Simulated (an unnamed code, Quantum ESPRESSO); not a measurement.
# Rh(100), 3 layers, 2×2 cell, Na on a bridge site: simulated STM images, part 2 of 5

What would a tunnelling microscope show on Rh(100), 3 layers, 2×2 cell, Na on a bridge site at either bias?

Quantum ESPRESSO 7.5; plane-wave DFT, PBEsol, GBRV ultrasoft pseudopotentials; geometry and cross-check by the unnamed code with PAW datasets.

So far. Step 2 (Relaxation with the unnamed code): The relaxation lowers the energy by 14 meV an atom. Held were the atoms numbered 1, 2, 3 and 4; the forces quoted are those on the free ones.

### Step 3. SCF with pw.x

The faces differ, yet the run goes without a dipole correction: the window maps sit close to the surface, but its vacuum levels are no clean work functions.

Level of this step: plane-wave DFT, PBEsol, GBRV ultrasoft pseudopotentials (Quantum ESPRESSO 7.5).

scf.in

```
&control
  prefix = 'scf'
  outdir = './out'
  pseudo_dir = './pseudo'
  calculation = 'scf'
  tprnfor = .true.
/
&system
  ibrav = 0
  nat = 13
  ntyp = 2
  ecutwfc = 40
  ecutrho = 200
  occupations = 'smearing'
  smearing = 'gaussian'
  degauss = 0.01
/
&electrons
  conv_thr = 1e-07
  mixing_beta = 0.4
  electron_maxstep = 120
  mixing_mode = 'local-TF'
/
ATOMIC_SPECIES
  Rh  102.9055  rh_pbesol_v1.4.uspp.F.UPF
  Na  22.9898  na_pbesol_v1.5.uspp.F.UPF
CELL_PARAMETERS angstrom
  5.37401153700000 0.00000000000000 0.00000000000000
  0.00000000000000 5.37401153700000 0.00000000000000
  0.00000000000000 0.00000000000000 20.80000000000000
ATOMIC_POSITIONS crystal
  Rh  0.000000000000 0.000000000000 0.360576923100
  Rh  0.000000000000 0.500000000000 0.360576923100
  Rh  0.500000000000 0.000000000000 0.360576923100
  Rh  0.500000000000 0.500000000000 0.360576923100
  Rh  0.250000000000 0.250708048517 0.450420611261
  Rh  0.250000000000 0.749291951483 0.450420611261
  Rh  0.750000000000 0.251601785897 0.450226190222
  Rh  0.750000000000 0.748398214103 0.450226190222
  Rh  -0.002205126283 0.000000000000 0.538251546574
  Rh  0.000345428361 0.500000000000 0.540843975301
  Rh  0.502205126283 0.000000000000 0.538251546574
  Rh  0.499654571639 0.500000000000 0.540843975301
  Na  0.250000000000 0.000000000000 0.657340554846
K_POINTS automatic
  4 4 1 0 0 0
```

Started as:

```
$ OMP_NUM_THREADS=1 mpirun -n 8 pw.x -nk 1 -in scf.in > scf.out
```

Log:

```text
Program PWSCF v.7.5 starts
[citation notice left out]

     Parallel version (MPI & OpenMP), running on       8 processor cores
     Number of MPI processes:                 8
     Threads/MPI process:                     1

     MPI processes distributed on     1 nodes
[...]
Current dimensions of program PWSCF are:
     Max number of different atomic species (ntypx) = 10
     Max number of k-points (npk) =  40000
     Max angular momentum in pseudopotentials (lmaxx) =  4
     Message from routine setup:
     using ibrav=0 with symmetry is DISCOURAGED, use correct ibrav instead

     R & G space division:  proc/nbgrp/npool/nimage =       8
     Subspace diagonalization in iterative solution of the eigenvalue problem:
     a serial algorithm will be used

     Parallelization info
     --------------------
     sticks:   dense  smooth     PW     G-vecs:    dense   smooth      PW
     Min         205     164     46                24204    17314    2640
     Max         207     165     47                24209    17325    2653
     Sum        1649    1313    373               193641   138543   21185

     Using Slab Decomposition

     bravais-lattice index     =            0
     lattice parameter (alat)  =      10.1554  a.u.
     unit-cell volume          =    4053.7515 (a.u.)^3
     number of atoms/cell      =           13
     number of atomic types    =            2
     number of electrons       =       189.00
     number of Kohn-Sham states=          114
     kinetic-energy cutoff     =      40.0000  Ry
     charge density cutoff     =     200.0000  Ry
     scf convergence threshold =      1.0E-07
     mixing beta               =       0.4000
     number of iterations used =            8  local-TF  mixing
     Exchange-correlation= SLA  PW   PSX  PSC
                           (   1   4  10   8   0   0   0)

     celldm(1)=  10.155410  celldm(2)=   0.000000  celldm(3)=   0.000000
     celldm(4)=   0.000000  celldm(5)=   0.000000  celldm(6)=   0.000000

     crystal axes: (cart. coord. in units of alat)
               a(1) = (   1.000000   0.000000   0.000000 )
               a(2) = (   0.000000   1.000000   0.000000 )
               a(3) = (   0.000000   0.000000   3.870479 )

     reciprocal axes: (cart. coord. in units 2 pi/alat)
               b(1) = (  1.000000  0.000000  0.000000 )
               b(2) = (  0.000000  1.000000  0.000000 )
               b(3) = (  0.000000  0.000000  0.258366 )

     PseudoPot. # 1 for Rh read from file:
     ./pseudo/rh_pbesol_v1.4.uspp.F.UPF
     Pseudo is Ultrasoft + core correction, Zval = 15.0
     Generated by new atomic code, or converted to UPF format
     Using radial grid of  969 points,  7 beta functions with:
                l(1) =   0
                l(2) =   0
                l(3) =   1
                l(4) =   1
                l(5) =   2
                l(6) =   2
                l(7) =   2
     Q(r) pseudized with  8 coefficients,  rinner =    1.200   1.200   1.200
                                                       1.200   1.200

     PseudoPot. # 2 for Na read from file:
     ./pseudo/na_pbesol_v1.5.uspp.F.UPF
     Pseudo is Ultrasoft, Zval =  9.0
     Generated by new atomic code, or converted to UPF format
     Using radial grid of  819 points,  5 beta functions with:
                l(1) =   0
                l(2) =   0
                l(3) =   1
                l(4) =   1
                l(5) =   2
     Q(r) pseudized with  8 coefficients,  rinner =    1.250   1.250   1.250
                                                       1.250   1.250

     atomic species   valence    mass     pseudopotential
     Rh               15.00   102.90550     Rh( 1.00)
     Na                9.00    22.98980     Na( 1.00)

      4 Sym. Ops. (no inversion) found ( 2 have fractional translation)

   Cartesian axes

     site n.     atom                  positions (alat units)
         1        Rh     tau(   1) = (   0.0000000   0.0000000   1.3956055  )
         2        Rh     tau(   2) = (   0.0000000   0.5000000   1.3956055  )
         3        Rh     tau(   3) = (   0.5000000   0.0000000   1.3956055  )
         4        Rh     tau(   4) = (   0.5000000   0.5000000   1.3956055  )
         5        Rh     tau(   5) = (   0.2500000   0.2507080   1.7433436  )
         6        Rh     tau(   6) = (   0.2500000   0.7492920   1.7433436  )
         7        Rh     tau(   7) = (   0.7500000   0.2516018   1.7425911  )
         8        Rh     tau(   8) = (   0.7500000   0.7483982   1.7425911  )
         9        Rh     tau(   9) = (  -0.0022051   0.0000000   2.0832914  )
        10        Rh     tau(  10) = (   0.0003454   0.5000000   2.0933254  )
        11        Rh     tau(  11) = (   0.5022051   0.0000000   2.0832914  )
        12        Rh     tau(  12) = (   0.4996546   0.5000000   2.0933254  )
        13        Na     tau(  13) = (   0.2500000   0.0000000   2.5442230  )

     number of k points=     9  Gaussian smearing, width (Ry)=  0.0100
                       cart. coord. in units 2pi/alat
        k(    1) = (   0.0000000   0.0000000   0.0000000), wk =   0.1250000
        k(    2) = (   0.0000000   0.2500000   0.0000000), wk =   0.2500000
        k(    3) = (   0.0000000  -0.5000000   0.0000000), wk =   0.1250000
        k(    4) = (   0.2500000   0.2500000   0.0000000), wk =   0.5000000
        k(    5) = (   0.2500000  -0.5000000   0.0000000), wk =   0.2500000
        k(    6) = (  -0.5000000  -0.5000000   0.0000000), wk =   0.1250000
        k(    7) = (   0.2500000   0.0000000   0.0000000), wk =   0.2500000
        k(    8) = (  -0.5000000   0.0000000   0.0000000), wk =   0.1250000
        k(    9) = (  -0.5000000   0.2500000   0.0000000), wk =   0.2500000

     Dense  grid:   193641 G-vectors     FFT dimensions: (  48,  45, 180)

     Smooth grid:   138543 G-vectors     FFT dimensions: (  48,  45, 160)

     Initial potential from superposition of free atoms

     starting charge     182.9925, renormalised to     189.0000

     negative rho (up, down):  6.625E-01 0.000E+00
     Starting wfcs are  149 randomized atomic wfcs

     Self-consistent Calculation

     iteration #  1     ecut=    40.00 Ry     beta= 0.40
     Davidson diagonalization with overlap
     ethr =  1.00E-02,  avg # of iterations =  3.4

     negative rho (up, down):  6.862E-01 0.000E+00

[...]
3.4899   3.5290   3.5581   3.7523   3.7772   3.7833   3.7846   4.0279
     4.0310   4.1660   4.1668   4.1705   4.4151   4.7023   4.8469   4.8627
     4.9537   4.9972   5.7475   6.1128   6.1348   6.2226   6.2396   6.8429
     7.6522   7.8863

          k = 0.0000 0.2500 0.0000 ( 17338 PWs)   bands (ev):

   -49.3246 -43.5116 -43.4712 -43.4638 -43.4104 -43.3517 -43.3402 -43.3246
   -43.2210 -43.1581 -43.1093 -43.0821 -43.0447 -42.8426 -42.7992 -42.7981
   -42.7635 -42.7582 -42.7378 -42.7054 -42.7052 -42.5433 -42.5313 -42.5175
   -42.5023 -42.5009 -42.4895 -42.4829 -42.4767 -42.4566 -42.4473 -42.4417
   -42.4354 -42.4340 -42.4270 -42.4185 -42.4006 -21.4164 -21.4056 -21.3946
    -3.1677  -2.0797  -2.0416  -1.9872  -1.7567  -1.7212  -1.7094  -1.6705
    -1.6406  -1.6311  -1.5097  -1.3201  -0.7614  -0.6065  -0.4216  -0.2566
    -0.2371   0.0199   0.0494   0.2569   0.2753   0.4082   0.4703   0.7010
     0.7475   0.7837   0.9522   0.9539   0.9668   0.9990   1.0236   1.0745
     1.4798   1.5855   1.7932   1.8448   2.0452   2.1660   2.3060   2.3802
     2.5780   2.6542   2.8221   2.8727   2.9349   3.0171   3.0533   3.0731
     3.1203   3.1496   3.1696   3.3960   3.4859   3.5906   3.7208   3.9388
     3.9418   3.9532   3.9729   4.0000   4.0516   4.0580   4.0815   4.3028
     4.5893   5.2529   6.3682   6.4487   6.5556   6.5950   6.8778   7.3447
     7.8211   8.0186

          k = 0.0000-0.5000 0.0000 ( 17268 PWs)   bands (ev):

   -49.3246 -43.4902 -43.4881 -43.3466 -43.3417 -43.3174 -43.3038 -43.2891
   -43.2803 -43.2633 -43.2502 -43.0635 -43.0634 -42.8225 -42.7913 -42.7563
   -42.7517 -42.6773 -42.6513 -42.6470 -42.6201 -42.6168 -42.6080 -42.5909
   -42.5793 -42.5093 -42.5069 -42.4948 -42.4893 -42.4815 -42.4551 -42.4447
   -42.4402 -42.4364 -42.4286 -42.4144 -42.4052 -21.4164 -21.4056 -21.3947
    -2.4008  -2.3965  -1.5571  -1.5519  -1.5438  -1.4826  -1.3939  -1.3937
    -1.3260  -1.3200  -1.2104  -1.1689  -0.9701  -0.9607  -0.8177  -0.7460
    -0.3158  -0.2574   0.1809   0.2260   0.4277   0.4460   0.8916   0.9211
     0.9575   0.9722   1.0933   1.1176   1.2163   1.2223   1.3503   1.3990
     1.4912   1.5071   1.5189   1.5619   1.8408   1.9298   1.9336   1.9486
     1.9495   2.0076   2.3810   2.4242   2.5756   2.6868   2.7575   2.7627
     2.8582   2.8950   2.9611   2.9612   2.9850   3.0125   3.4656   3.5162
     3.6574   3.6793   3.8471   3.8643   4.2502   4.2554   4.2643   4.3025
     4.9601   5.2731   6.1603   6.6139   7.2244   7.2888   7.7128   7.7765
     7.7833   7.7967

          k = 0.2500 0.2500 0.0000 ( 17268 PWs)   bands (ev):

   -49.3246 -43.4540 -43.4528 -43.4163 -43.4120 -43.3424 -43.3233 -43.3208
   -43.2380 -43.1561 -43.1447 -43.1153 -43.1136 -42.7949 -42.7817 -42.7620
   -42.7496 -42.7116 -42.7082 -42.7073 -42.7017 -42.5451 -42.5326 -42.5257
   -42.5133 -42.5022 -42.4987 -42.4895 -42.4883 -42.4771 -42.4710 -42.4599
   -42.4577 -42.4453 -42.4433 -42.4306 -42.4298 -21.4164 -21.4057 -21.3946
    -2.7906  -1.8424  -1.6816  -1.6722  -1.6148  -1.5849  -1.5322  -1.5115
    -1.4422  -1.4375  -1.3949  -0.9206  -0.5178  -0.5087  -0.4455  -0.3435
    -0.2771  -0.2692  -0.0205  -0.0152   0.4088   0.5041   0.6355   0.6449
     0.6630   0.7368   0.7792   0.7842   0.8334   1.2695   1.2898   1.3484
     1.3596   1.3808   1.6075   1.6160   2.1157   2.1694   2.1831   2.2257
     2.2996   2.3126   2.6105   2.6596   2.6808   2.7651   2.8578   2.8908
     2.8949   2.9488   3.0252   3.0616   3.4191   3.4321   3.4889   3.5269
     3.6783   3.8319   3.8747   3.8824   4.1109   4.2743   4.2839   4.2856
     4.6901   5.0919   5.1051   5.6444   5.7251   6.9926   7.0188   7.1163
     7.8556   8.2287

          k = 0.2500-0.5000 0.0000 ( 17322 PWs)   bands (ev):

   -49.3246 -43.4319 -43.4300 -43.3342 -43.3302 -43.3079 -43.2948 -43.2903
   -43.2857 -43.2676 -43.2542 -43.1317 -43.1310 -42.7814 -42.7438 -42.7187
   -42.7102 -42.6698 -42.6481 -42.6394 -42.6167 -42.6152 -42.6028 -42.5918
   -42.5807 -42.5410 -42.5075 -42.5015 -42.5003 -42.4889 -42.4850 -42.4717
   -42.4618 -42.4503 -42.4473 -42.4363 -42.4306 -21.4164 -21.4057 -21.3947
    -2.0195  -2.0192  -1.3174  -1.3142  -1.2721  -1.2636  -1.2034  -1.1506
    -1.0696  -1.0613  -1.0589  -1.0398  -0.8122  -0.8101  -0.7700  -0.7097
    -0.2139  -0.1564   0.2144   0.2540   0.3400   0.3810   0.6254   0.6762
     0.8008   0.8411   0.8463   0.8587   1.1039   1.1400   1.1461   1.1481
     1.6264   1.6331   1.7528   1.8254   1.8406   1.8532   1.8701   1.8869
     1.9810   1.9931   2.1667   2.2157   2.2406   2.2683   2.6520   2.6648
     2.6814   2.7212   2.9140   2.9193   2.9792   3.0223   3.2547   3.2557
     3.5415   3.5677   3.8060   3.8554   4.0618   4.0888   4.1788   4.2496
     4.5755   4.6003   5.4777   5.8632   6.4723   6.6320   6.6833   7.0553
     8.0263   8.0961

          k =-0.5000-0.5000 0.0000 ( 17372 PWs)   bands (ev):

   -49.3246 -43.3080 -43.3075 -43.3061 -43.3052 -43.2961 -43.2927 -43.2908
   -43.2843 -43.2806 -43.2758 -43.2710 -43.2638 -42.6847 -42.6647 -42.6615
   -42.6579 -42.6313 -42.6309 -42.6293 -42.6248 -42.5972 -42.5966 -42.5955
   -42.5946 -42.5859 -42.5854 -42.5840 -42.5834 -42.5051 -42.5010 -42.4878
   -42.4872 -42.4520 -42.4518 -42.4350 -42.4347 -21.4164 -21.4058 -21.3946
    -1.3691  -1.3690  -1.3646  -1.3622  -0.8818  -0.8705  -0.8598  -0.8508
    -0.7693  -0.7562  -0.7553  -0.7445  -0.5327  -0.5309  -0.5184  -0.5080
    -0.3145  -0.3018  -0.2831  -0.2815   0.3516   0.3680   0.3865   0.4048
     0.6307   0.6334   0.6435   0.6629   1.4398   1.4839   1.4843   1.5061
     1.5674   1.5678   1.5813   1.5889   1.6141   1.6234   1.6404   1.6499
     2.0970   2.1035   2.1129   2.1199   2.4413   2.4622   2.4726   2.4909
     2.5071   2.5229   2.5296   2.5393   2.6233   2.6292   2.6427   2.6467
     3.2062   3.2641   3.2695   3.2956   4.0036   4.0226   4.0281   4.0299
     4.9167   4.9948   5.0578   5.1380   6.2582   6.7495   6.7691   7.2194
     7.7681   8.0107

[...]
the Fermi energy is     3.4863 ev

!    total energy              =   -2148.42877757 Ry
     estimated scf accuracy    <       0.00000007 Ry
     smearing contrib. (-TS)   =      -0.01351942 Ry
     internal energy E=F+TS    =   -2148.41525815 Ry

     The total energy is F=E-TS. E is the sum of the following terms:
     one-electron contribution =  -14737.33258387 Ry
     hartree contribution      =    7416.54733636 Ry
     xc contribution           =    -370.56701008 Ry
     ewald contribution        =    5542.93699944 Ry

     convergence has been achieved in  23 iterations

     negative rho (up, down):  6.768E-01 0.000E+00

     Forces acting on atoms (cartesian axes, Ry/au):

     atom    1 type  1   force =     0.00059509    0.00000000    0.02091402
     atom    2 type  1   force =     0.00070958   -0.00000000    0.01643816
     atom    3 type  1   force =    -0.00059509    0.00000000    0.02091402
     atom    4 type  1   force =    -0.00070958    0.00000000    0.01643816
     atom    5 type  1   force =     0.00000000   -0.00004794    0.00030292
     atom    6 type  1   force =     0.00000000    0.00004794    0.00030292
     atom    7 type  1   force =     0.00000000    0.00015438   -0.00052170
     atom    8 type  1   force =     0.00000000   -0.00015438   -0.00052170
     atom    9 type  1   force =    -0.00034411    0.00000000   -0.01735382
     atom   10 type  1   force =     0.00022976    0.00000000   -0.01819637
     atom   11 type  1   force =     0.00034411    0.00000000   -0.01735382
     atom   12 type  1   force =    -0.00022976    0.00000000   -0.01819637
     atom   13 type  2   force =     0.00000000    0.00000000   -0.00316642

     Total force =     0.051890     Total SCF correction =     0.001356

[...]
=------------------------------------------------------------------------------=
   JOB DONE.
=------------------------------------------------------------------------------=
```

This step gave:

| Quantity | Value |
| --- | --- |
| free energy | -29230.8626 eV |
| energy at zero smearing | -29230.7707 eV |
| Fermi energy | 3.486 eV |

### Step 4. Electrostatic potential

The electrostatic potential (plot_num = 11) is written and averaged over planes.

pot.in

```
&inputpp
  prefix = 'scf'
  outdir = './out'
  filplot = 'pot.dat'
  plot_num = 11
/
```

Started as:

```
$ OMP_NUM_THREADS=1 mpirun -n 8 pp.x -in pot.in > pot.out
```

Log:

```text
[banner, memory and clock lines left out]
Program POST-PROC v.7.5 starts

          URL

     ./out/scf.save/

     IMPORTANT: XC functional enforced from input :
     Exchange-correlation= PBESOL
                           (   1   4  10   8   0   0   0)
     Any further DFT definition will be discarded
     Please, verify this is what you really want

     negative rho (up, down):  6.768E-01 0.000E+00

     Calling punch_plot, plot_num =  11
     Writing data to file  pot.dat
     Message from routine chdens:
     namelist plot not found or invalid, exiting
```

Numbers from this step:

```
slope of the potential above                                          : 0.2714 eV/Å
upper vacuum line continued to the top atoms, over the Fermi level    : 1.592 eV
slope of the potential below                                          : 0.2707 eV/Å
lower vacuum line continued to the bottom atoms, over the Fermi level : 5.556 eV
```

Electrostatic potential energy of an electron; zero at the Fermi level. Table of potential energy, planar mean by z:

```
z (Å)  potential energy, planar mean (eV)
  0.0                                3.53
  0.5                                3.66
  1.0                                3.80
  1.5                                3.93
  2.0                                4.07
  2.5                                4.20
  3.0                                4.34
  3.5                                4.47
  4.0                                4.60
  4.5                                4.72
  5.0                                4.79
  5.5                                4.71
  6.0                                4.05
  6.5                                1.12
  7.0                               -8.74
  7.5                               -15.6
  8.0                               -9.31
  8.5                               -3.78
  9.0                               -12.3
  9.5                               -15.5
 10.0                               -7.12
 10.5                               -5.33
 11.0                               -14.1
 11.5                               -13.1
 12.0                               -2.47
 12.5                                2.85
 13.0                                3.67
 13.5                                11.9
 14.0                                8.88
 14.5                                1.53
 15.0                                1.83
 15.5                                2.04
 16.0                                2.20
 16.5                                2.35
 17.0                                2.49
 17.5                                2.63
 18.0                                2.77
 18.5                                2.90
 19.0                                3.04
 19.5                                3.17
 20.0                                3.31
 20.5                                3.44
```

The vacuum slopes by 271 meV/Å, alike on both sides: the field of the images of an uncorrected polar slab, so these levels are no clean work functions.

(Continued in part 3 of 5.)

[Logs are printed without paths, hosts, clocks, repeated set-up lines and the standing remarks that a program may print on its own settings, such as how far it seeks lower states.]

[Hosts, paths, dates, database ids (printed as entryN), source tags and the programs' standing remarks are cut or masked in the printed files.]

[Maps of the electrostatic potential energy from the unnamed code leave out the sawtooth potential of an applied field or a dipole correction, so their vacuum need not be flat; planar profiles and work functions include it.]
